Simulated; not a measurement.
**The Hf2CO2 MXene monolayer between two gates**

How does the Hf2CO2 MXene monolayer take up charge from its gate?

Method: plane-wave DFT, PBE-D3(BJ), built-in PAW, in the first sound run; inputs show where later runs differ.

## (1) Starting point

The cell holds 5 atoms: 2 O, 2 Hf and 1 C. Its edges and angles: a = 3.289 Å, b = 3.289 Å, c = 40.953 Å, α = 90.0°, β = 90.0°, γ = 120.0°. Vacuum lies along c.

## (2) Relaxing the slab

The starting cell is a guess, so the in-plane lattice and the atoms are relaxed first, with the slab cut off from its images along the normal.

input.yaml

```yaml
crystal:
  lattice:
    - [3.289, 0.0, 0.0]
    - [-1.6445, 2.848357553, 0.0]
    - [0.0, 0.0, 40.9529467957]
  atoms:
    - { symbol: O, position: [0.3333333333, 0.6666666667, 0.4395288107] }
    - { symbol: Hf, position: [0.6666666667, 0.3333333333, 0.4683111504] }
    - { symbol: C, position: [0.0, 0.0, 0.5] }
    - { symbol: Hf, position: [0.3333333333, 0.6666666667, 0.5316888496] }
    - { symbol: O, position: [0.6666666667, 0.3333333333, 0.5604711893] }
  periodic: [true, true, false]
kpoints:
  mp_grid: { grid: [12, 12, 1] }
hamiltonian:
  xc: pbe
  dispersion: d3bj
scf:
  occupations: { method: fermi_dirac, width: 0.05 }
  convergence: { dr2_threshold: 1.0e-09 }
relax:
  f_tol: 0.004
  max_steps: 90
  cell: {}
output:
  write_potential: true
  write_density: true
  volumetric_format: npy
```

On the command line:

```
$ dft run input.yaml --threads 4 --pin off --max-ram 16384MiB --backend cpu --events-out ev --progress --plain --runs-dir out
```

Numbers of over 12 decimals in the logs are rounded to 6 here.

The log of the run:

```text
Warning: relax.cell: scf.convergence.dr2_threshold = 1e-9 eV is looser than the 2.23622978781e-10 eV advised for a relaxation that steers and ends on the stress (1e-10 eV for each atom of the cell: 5, times the square of relax.cell.stress_2d_tol = 0.05 N/m over 15.0 Å (the atoms' height at the walk's start and 5 Å past either face), 3.344e-2 GPa, over a crystal's default 0.05). What an SCF threshold leaves in a stress goes as its square root, and in the free energy as the threshold itself, and one threshold admits the most on a small cell: [figures from the program's tests cut] Set scf.convergence.dr2_threshold to 2.23622978781e-10 eV or tighter. [rest of the remark cut]
Engine: dft, x86_64-unknown-linux-gnu
Pseudopotentials: kind: paw
Pseudopotential: O, paw, valence charge 6, recommended cutoff 420 eV (normal), O.paw
Pseudopotential: Hf, paw, valence charge 26, recommended cutoff 420 eV (normal), Hf.paw
Pseudopotential: C, paw, valence charge 4, recommended cutoff 420 eV (normal), C.paw
Functional definition: PBE
  parameter kappa = 0.804
  parameter beta = 0.066725
  exchange = pbe_x(kappa = kappa, mu = beta*pi^2/3)
  correlation = pbe_c(beta = beta)
Crystal: 5 atoms, lattice volume = 383.657 Å³
Basis set: ecut = 420 eV, 7625 PW (Γ), exchange–correlation on 48×48×576 points (8 copies of the dense FFT grid, shifted against one another)
Bands: 41, of which v1, the nominal top of the filled ones, is band 34 counted from 1 (33 counted from 0)
Symmetry: 12 space group operations
Space group: P-3m1 (ITA 164), of the structure as read, at distance tolerance 7.3e-5 Å
k-points: 19 of 144
Non-local potential: O, projectors of the file, l = 0: 2, l = 1: 2, l = 2: 1
Non-local potential: Hf, projectors of the file, l = 0: 3, l = 1: 2, l = 2: 2, l = 3: 3
Non-local potential: C, projectors of the file, l = 0: 2, l = 1: 2, l = 2: 1
PAW form: soft (Blöchl's): semilocal exchange-correlation on the pseudo side does not see the compensation charge
PAW one-centre angular grid: O, 110 points (default); XC on 64 Gauss nodes
PAW one-centre angular grid: Hf, 590 points (default); XC on 64 Gauss nodes
PAW one-centre angular grid: C, 110 points (default); XC on 64 Gauss nodes
Initial density: superposition of atomic densities (neutral atoms: chi_scale 0, normalization atom), corrected by the library's trained network
Initial wavefunctions: pseudopotential atomic-orbital guess
Functional: x = pbe(κ = 0.804, μ = 0.219515), c = pbe(β = 0.066725)
SCF iter   1: F=—  HF=-32834.898001 eV  |F-HF|=—  |Δ(HF+E_count)|=         —  Δρ=2.38e-3  dr2=2.80e-2  ethr=1.77e-3  ⟨swp⟩=12.4  Hψ=4746  notcnv=0  defer=10
preconditioner: auto → Resta (q_TF=auto, 2.045 Å⁻¹)  ε∞=1.8  [insulator: Δε(μ)=0.844 eV  Ē_g=17.239 eV  σ=0.050 eV  W_gap=1.00  n_scr=26 (ndim 8)  ℏωp=15.2 eV  f_vac=0.814  D(μ)=0.00/eV (n_scr^D=0)  ε∞_Penn≈1.8  vacuum switching on, ρ_ref=2.2e-2 e/Å³]
SCF iter   2: F=—  HF=-32834.892635 eV  |F-HF|=—  |Δ(HF+E_count)|=   5.37e-3  Δρ=1.16e-3  dr2=6.28e-3  ethr=4.12e-5  ⟨swp⟩=3.7  Hψ=2136  notcnv=0  defer=28
SCF iter   3: F=—  HF=-32834.892290 eV  |F-HF|=—  |Δ(HF+E_count)|=   3.45e-4  Δρ=7.50e-4  dr2=3.54e-3  ethr=9.23e-6  ⟨swp⟩=3.1  Hψ=1677  notcnv=0  defer=28
SCF iter   4: F=—  HF=-32834.892029 eV  |F-HF|=—  |Δ(HF+E_count)|=   2.61e-4  Δρ=4.18e-4  dr2=8.38e-4  ethr=5.20e-6  ⟨swp⟩=2.8  Hψ=1454  notcnv=0  defer=28
SCF iter   5: F=—  HF=-32834.891961 eV  |F-HF|=—  |Δ(HF+E_count)|=   6.82e-5  Δρ=1.11e-4  dr2=3.11e-5  ethr=1.23e-6  ⟨swp⟩=3.2  Hψ=1449  notcnv=0  defer=28
SCF iter   6: F=—  HF=-32834.892049 eV  |F-HF|=—  |Δ(HF+E_count)|=   8.79e-5  Δρ=3.88e-5  dr2=4.53e-6  ethr=4.57e-8  ⟨swp⟩=3.4  Hψ=1868  notcnv=0  defer=28
SCF iter   7: F=—  HF=-32834.892045 eV  |F-HF|=—  |Δ(HF+E_count)|=   4.05e-6  Δρ=1.14e-5  dr2=3.32e-7  ethr=6.67e-9  ⟨swp⟩=3.1  Hψ=1753  notcnv=0  defer=28
SCF iter   8: F=—  HF=-32834.892045 eV  |F-HF|=—  |Δ(HF+E_count)|=   2.19e-7  Δρ=3.02e-6  dr2=1.98e-8  ethr=4.89e-10  ⟨swp⟩=3.5  Hψ=1794  notcnv=0  defer=28
SCF iter   9: F=-32834.892045 eV  HF=-32834.892045 eV  |F-HF|=4.38e-9  |Δ(HF+E_count)|=   6.60e-8  Δρ=5.78e-7  dr2=6.48e-10  ethr=1.47e-12  ⟨swp⟩=12.0  Hψ=9019  notcnv=0
SCF 1 converged in 9 iterations: F = -32834.892045 eV  dr2 = 6.48e-10
  greatest PAW one-centre occupation: 0.999 electrons in one spin orbital (limit 2), on the Hf atom at site 3 (counted from 0), in its partial waves of l = 0
relax step   1: F+E_penalty+E_count = -32834.89204524 eV  Δ(F+E_penalty+E_count) = +0.000e0 eV  max|allowed force component| = 4.495e0 eV/Å  Δτ_max = 0.0000 Å  P = -8.105 N/m  Ω = 383.657 Å³  fix = [c, alpha, beta]  reactions: c -0.000 N/m  (9 SCF iters, accepted)
Crystal: 5 atoms, lattice volume = 379.536 Å³
Basis set: ecut = 420 eV, 7553 PW (Γ), exchange–correlation on 48×48×576 points (8 copies of the dense FFT grid, shifted against one another)
Initial density: handed on by an earlier stage of this run
Initial wavefunctions: those handed on with the density
iter 1 solved again at ethr=1.93e-3 eV; its pass at ethr=3.10e-3 eV (dr2=1.31e0 eV) is discarded
SCF iter   1: F=—  HF=-32835.885280 eV  |F-HF|=—  |Δ(HF+E_count)|=         —  Δρ=1.42e-2  dr2=1.31e0  ethr=1.93e-3  ⟨swp⟩=1.8  Hψ=5497  notcnv=0
preconditioner: auto → Resta (q_TF=auto, 2.048 Å⁻¹)  ε∞=1.7  [insulator: Δε(μ)=0.951 eV  Ē_g=17.655 eV  σ=0.050 eV  W_gap=1.00  n_scr=26 (ndim 8)  ℏωp=15.2 eV  f_vac=0.811  D(μ)=0.00/eV (n_scr^D=0)  ε∞_Penn≈1.7  vacuum switching on, ρ_ref=2.3e-2 e/Å³]
SCF iter   2: F=—  HF=-32835.481865 eV  |F-HF|=—  |Δ(HF+E_count)|=   4.03e-1  Δρ=5.91e-3  dr2=1.17e-1  ethr=1.93e-3  ⟨swp⟩=4.4  Hψ=2108  notcnv=0  defer=7
SCF iter   3: F=—  HF=-32835.459334 eV  |F-HF|=—  |Δ(HF+E_count)|=   2.25e-2  Δρ=2.52e-3  dr2=3.39e-2  ethr=1.73e-4  ⟨swp⟩=4.4  Hψ=1837  notcnv=0  defer=21
SCF iter   4: F=—  HF=-32835.455938 eV  |F-HF|=—  |Δ(HF+E_count)|=   3.40e-3  Δρ=1.22e-3  dr2=5.77e-3  ethr=4.98e-5  ⟨swp⟩=3.0  Hψ=1499  notcnv=0  defer=23
SCF iter   5: F=—  HF=-32835.455934 eV  |F-HF|=—  |Δ(HF+E_count)|=   4.32e-6  Δρ=6.08e-4  dr2=9.57e-4  ethr=8.48e-6  ⟨swp⟩=2.9  Hψ=1613  notcnv=0  defer=25
SCF iter   6: F=—  HF=-32835.456055 eV  |F-HF|=—  |Δ(HF+E_count)|=   1.22e-4  Δρ=2.30e-4  dr2=1.39e-4  ethr=1.41e-6  ⟨swp⟩=3.3  Hψ=1622  notcnv=0  defer=24
SCF iter   7: F=—  HF=-32835.456089 eV  |F-HF|=—  |Δ(HF+E_count)|=   3.39e-5  Δρ=7.16e-5  dr2=1.16e-5  ethr=2.04e-7  ⟨swp⟩=2.8  Hψ=1756  notcnv=0  defer=24
SCF iter   8: F=—  HF=-32835.456102 eV  |F-HF|=—  |Δ(HF+E_count)|=   1.28e-5  Δρ=2.53e-5  dr2=1.27e-6  ethr=1.71e-8  ⟨swp⟩=3.2  Hψ=1806  notcnv=0  defer=24
[...]
SCF iter  11: F=-32835.764606 eV  HF=-32835.764606 eV  |F-HF|=1.53e-10  |Δ(HF+E_count)|=  7.20e-10  Δρ=1.85e-7  dr2=6.08e-11  ethr=1.47e-12  ⟨swp⟩=11.6  Hψ=6756  notcnv=0
SCF 3 converged in 11 iterations: F = -32835.764606 eV  dr2 = 6.08e-11
relax step   3: F+E_penalty+E_count = -32835.76460602 eV  Δ(F+E_penalty+E_count) = -3.085e-1 eV  max|allowed force component| = 2.584e-1 eV/Å  Δτ_max = 0.1429 Å  P = -4.456 N/m  Ω = 389.256 Å³  energy of the carried Pulay correction = -3.119e-3 eV  fix = [c, alpha, beta]  reactions: c -0.000 N/m  (11 SCF iters, accepted)
[...]
relax step   4: F+E_penalty+E_count = -32835.79884917 eV  Δ(F+E_penalty+E_count) = -3.424e-2 eV  max|allowed force component| = 6.882e-1 eV/Å  Δτ_max = 0.1359 Å  P = -0.396 N/m  Ω = 373.595 Å³  energy of the carried Pulay correction = +5.721e-3 eV  fix = [c, alpha, beta]  reactions: c -0.000 N/m  (10 SCF iters, accepted)
[...]
relax step   5: F+E_penalty+E_count = -32835.83661642 eV  Δ(F+E_penalty+E_count) = -3.777e-2 eV  max|allowed force component| = 6.846e-2 eV/Å  Δτ_max = 0.0600 Å  P = -0.071 N/m  Ω = 376.803 Å³  energy of the carried Pulay correction = +3.881e-3 eV  fix = [c, alpha, beta]  reactions: c -0.000 N/m  (10 SCF iters, accepted)
[...]
relax step   6: F+E_penalty+E_count = -32835.83681114 eV  Δ(F+E_penalty+E_count) = -1.947e-4 eV  max|allowed force component| = 1.308e-2 eV/Å  Δτ_max = 0.0074 Å  P = +0.006 N/m  Ω = 377.154 Å³  energy of the carried Pulay correction = +3.680e-3 eV  fix = [c, alpha, beta]  reactions: c +0.000 N/m  (7 SCF iters, accepted)
[...]
relax step   7: F+E_penalty+E_count = -32835.83683837 eV  Δ(F+E_penalty+E_count) = -2.723e-5 eV  max|allowed force component| = 9.612e-4 eV/Å  Δτ_max = 0.0005 Å  P = -0.001 N/m  Ω = 377.120 Å³  energy of the carried Pulay correction = +3.700e-3 eV  fix = [c, alpha, beta]  reactions: c -0.000 N/m  (6 SCF iters, accepted)
[...]
relax step   8: F+E_penalty+E_count = -32835.83364775 eV  Δ(F+E_penalty+E_count) = +3.191e-3 eV  max|allowed force component| = 1.747e-3 eV/Å  Δτ_max = 0.0000 Å  P = -0.074 N/m  Ω = 377.120 Å³  fix = [c, alpha, beta]  reactions: c -0.000 N/m  stress off target by 7.42e-2 N/m on what of the cell is left free  SCF on the basis re-selected at this cell (its energy is not comparable with the rows above)  (6 SCF iters)
[...]
relax step   9: F+E_penalty+E_count = -32835.83375079 eV  Δ(F+E_penalty+E_count) = -1.030e-4 eV  max|allowed force component| = 4.770e-4 eV/Å  Δτ_max = 0.0004 Å  P = +0.009 N/m  Ω = 376.953 Å³  energy of the carried Pulay correction = +9.452e-5 eV  fix = [c, alpha, beta]  reactions: c +0.000 N/m  (6 SCF iters, accepted)
iter 1 solved again at ethr=6.99e-8 eV; its pass at ethr=3.10e-3 eV (dr2=4.75e-5 eV) is discarded
SCF iter   1: F=—  HF=-32835.833620 eV  |F-HF|=—  |Δ(HF+E_count)|=         —  Δρ=2.22e-6  dr2=3.96e-9  ethr=6.99e-8  ⟨swp⟩=7.1  Hψ=9012  notcnv=0
eigensolver tolerance schedule: the retry pair's looser diagonalisation over-reported the residual by 11997.37 of it (diagonalisation noise at 0.37 of the residual, at the tolerance the schedule requests for it); recorded, not acted on — ethr = c·dr2/N_el stays at c = 1.0e-1
preconditioner: auto → Resta (q_TF=auto, 2.051 Å⁻¹)  ε∞=1.8  [insulator: Δε(μ)=0.969 eV  Ē_g=17.515 eV  σ=0.050 eV  W_gap=1.00  n_scr=26 (ndim 8)  ℏωp=15.3 eV  f_vac=0.819  D(μ)=0.00/eV (n_scr^D=0)  ε∞_Penn≈1.8  vacuum switching on, ρ_ref=2.2e-2 e/Å³]
SCF iter   2: F=—  HF=-32835.833623 eV  |F-HF|=—  |Δ(HF+E_count)|=   3.39e-6  Δρ=1.05e-6  dr2=1.40e-9  ethr=5.83e-12  ⟨swp⟩=6.8  Hψ=3783  notcnv=0
SCF iter   3: F=-32835.833623 eV  HF=-32835.833623 eV  |F-HF|=1.02e-10  |Δ(HF+E_count)|=  7.06e-10  Δρ=5.57e-7  dr2=3.41e-10  ethr=1.47e-12  ⟨swp⟩=21.4  Hψ=8415  notcnv=0
SCF 10 converged in 3 iterations: F = -32835.833623 eV  dr2 = 3.41e-10
relax step  10: F+E_penalty+E_count = -32835.83362292 eV  Δ(F+E_penalty+E_count) = +1.279e-4 eV  max|allowed force component| = 4.605e-4 eV/Å  Δτ_max = 0.0000 Å  P = +0.007 N/m  Ω = 376.953 Å³  fix = [c, alpha, beta]  reactions: c +0.000 N/m  stress off target by 7.36e-3 N/m on what of the cell is left free  SCF on the basis re-selected at this cell (its energy is not comparable with the rows above)  (3 SCF iters)
basis re-selected at this cell: Δ(F+E_penalty+E_count) = +1.279e-4 eV, ΔP = -0.001 N/m vs the last step (what re-selecting the basis moved, of the pressure what is left beyond the Pulay correction that the steps carried, after the strain that the cell walked since its last selection, with what the two solves' SCF thresholds leave and, on support functions, any second-order correction that the steps lacked; it is no m [...]
WARN: The output density's exchange-correlation potential varies sharply where the density is thin. Do not read a vacuum level from v_tot or v_xc, or from such a field of the output density. On a cell that repeats whose density bears no net charge and no dipole along the vacuum's axis use v_es (v_loc + v_h of the components); under efield.dipole_correction with no amplitude use v_es + v_field, which holds any externa [...]
SCF converged after 3 iterations
Free energy (F): -32835.833623 eV
Harris-Foulkes:  -32835.833623 eV  (|F-HF|=1.02e-10)
Internal energy: -32835.833620 eV  (E = F + TS)
E sigma→0 (E₀):  -32835.833621 eV
Entropy (-TS):   -0.000003 eV (-0.001 meV/atom)
Fermi energy:    -4.905715 eV
--- Per-component energies (eV) ---
  E_band       = -1461.889476
  E_kinetic    = 1282.420269
  E_local      = -392363.006258  (includes V_loc(G=0)·N_el)
  E_nonlocal   = -2363.998657
  E_hartree    = 194997.077175
  E_xc         = -796.234770
  E_vxc        = -780.965662  (∫ρ·V_xc dr)
  E_paw        = -14270.040947  (= ΣΔE_a)
  E_vpaw       = 2769.505718  (= ΣTr[D̂ρ^β])
  E_aug_tail   = 0.004901  (compensation charges beyond the density's cutoff)
  E_ewald      = 180678.872250
  E_disp       = -0.927583  (pairwise vdW)
  E_smearing   = -0.000003  (= −TS)
  E_closure    = 0.000000  (closes the sum)
  Σ components = -32835.833623   (vs F -32835.833623, Δ=0.00e0)
--- Forces (eV/Å), atoms counted from 1 ---
  atom   1  O     -0.00000000     0.00000000    -0.00046053
  atom   2  Hf     0.00000000     0.00000000     0.00016346
  atom   3  C      0.00000000     0.00000000     0.00000000
  atom   4  Hf     0.00000000    -0.00000000    -0.00016346
  atom   5  O      0.00000000    -0.00000000     0.00046053
  max |Σ_I F_I| component: 2.78e-17 eV/Å
--- 2D stress c σ (N/m, compression-positive) ---
        0.007358      -0.000000       0.000000
        0.000000       0.007358       0.000000
        0.000000       0.000000       0.000000
  P = ½ c Tr σ = 0.0074 N/m
--- Band table (eV; the first three rows and the last of 19) ---
  k-point 0: bands = [... 30 lower, -9.6389, -6.7614, -5.3692, -5.3692, -3.1045, -3.1045, -2.7631, -1.4332, ... 3 higher]
  k-point 1: bands = [... 30 lower, -9.5111, -6.6056, -5.9622, -5.6244, -3.1753, -2.7863, -2.6158, -1.3776, ... 3 higher]
  k-point 2: bands = [... 30 lower, -9.2719, -7.0677, -6.3954, -6.0766, -3.5608, -2.2103, -2.1949, -1.3355, ... 3 higher]
  k-point 18: bands = [... 30 lower, -9.2500, -7.8586, -7.8152, -7.8152, -2.7662, -1.7629, -1.7629, -0.8398, ... 3 higher]
  the weakly bound empty levels are not read free of the cell's end (no_gap_told)
--- Relaxed structure (8 steps of the walk, 8 accepted, 2 SCFs on fresh bases) ---
  F+E_penalty+E_count = -32835.83362292 eV   max|allowed force component| = 4.605e-4 eV/Å   (the final SCF, on the basis selected at the relaxed cell)
  cell:  # Å, volume = 376.9527 Å³
    - [3.260135, 0.0, 0]
    - [-1.630067, 2.823360, 0]
    - [0, 0, 40.9529467957]
  atoms:
    - { symbol: O, position: [0.333333, 0.666667, 0.443470] }
    - { symbol: Hf, position: [0.666667, 0.333333, 0.466394] }
    - { symbol: C, position: [0, 0, 0.5] }
    - { symbol: Hf, position: [0.333333, 0.666667, 0.533606] }
    - { symbol: O, position: [0.666667, 0.333333, 0.556530] }
```

It took 30 s on 4 threads of Intel Xeon Platinum 8559C (Emerald Rapids), shared host; peak memory 0.98 GiB; 1.9 min of CPU time.

Step by step:

```
step  energy less that of the first step (eV)  largest force component (eV/Å)  volume (Å³)
   1                                   0.0000                          4.4949       383.66
   2                                  -0.5641                          3.3115       379.54
   3                                  -0.8726                          0.2584       389.26
   4                                  -0.9068                          0.6882       373.60
   5                                  -0.9446                          0.0685       376.80
   6                                  -0.9448                          0.0131       377.15
   7                                  -0.9448                          0.0010       377.12
  8*                                  -0.9416                          0.0017       377.12
   9                                  -0.9417                          0.0005       376.95
 10*                                  -0.9416                          0.0005       376.95
```

Relaxation steps marked * repeat the geometry before them on a plane-wave basis chosen anew for their cell, so energy and pressure can jump there.

The run keeps the 12 symmetry operations that it works with, so distortions that break them were not tested.

```
cell as run  before  after  change
      a (Å)   3.289  3.260  -0.9 %
      b (Å)   3.289  3.260  -0.9 %
```

The atoms that moved most (Å, along periodic axes as changes of fractional coordinates times the final cell, across vacuum about the mean position):

```
atom     dx     dy      dz  length
  O1  0.000  0.000   0.161   0.161
  O5  0.000  0.000  -0.161   0.161
 Hf4  0.000  0.000   0.078   0.078
 Hf2  0.000  0.000  -0.078   0.078
```

Final coordinates:

```xyz
5
Lattice="3.2601 0.0000 0.0000 -1.6301 2.8234 0.0000 0.0000 0.0000 40.9529" Properties=species:S:1:pos:R:3
O     0.0000    1.8822   18.1614
Hf    1.6301    0.9411   19.1002
C     0.0000    0.0000   20.4765
Hf    0.0000    1.8822   21.8527
O     1.6301    0.9411   22.7915
```

The lattice constant a goes from 3.289 to 3.260 Å.

[end of part 1 of 4]

[Logs are printed without paths, hosts, clocks, repeated set-up lines and the standing remarks that a program may print on its own settings, such as how far it seeks lower states.]

[Hosts, paths, dates, database ids (printed as entryN), source tags and the programs' standing remarks are cut or masked in the printed files.]

[Maps of the electrostatic potential energy from the program leave out the sawtooth potential of an applied field or a dipole correction, so their vacuum need not be flat; planar profiles and work functions include it.]
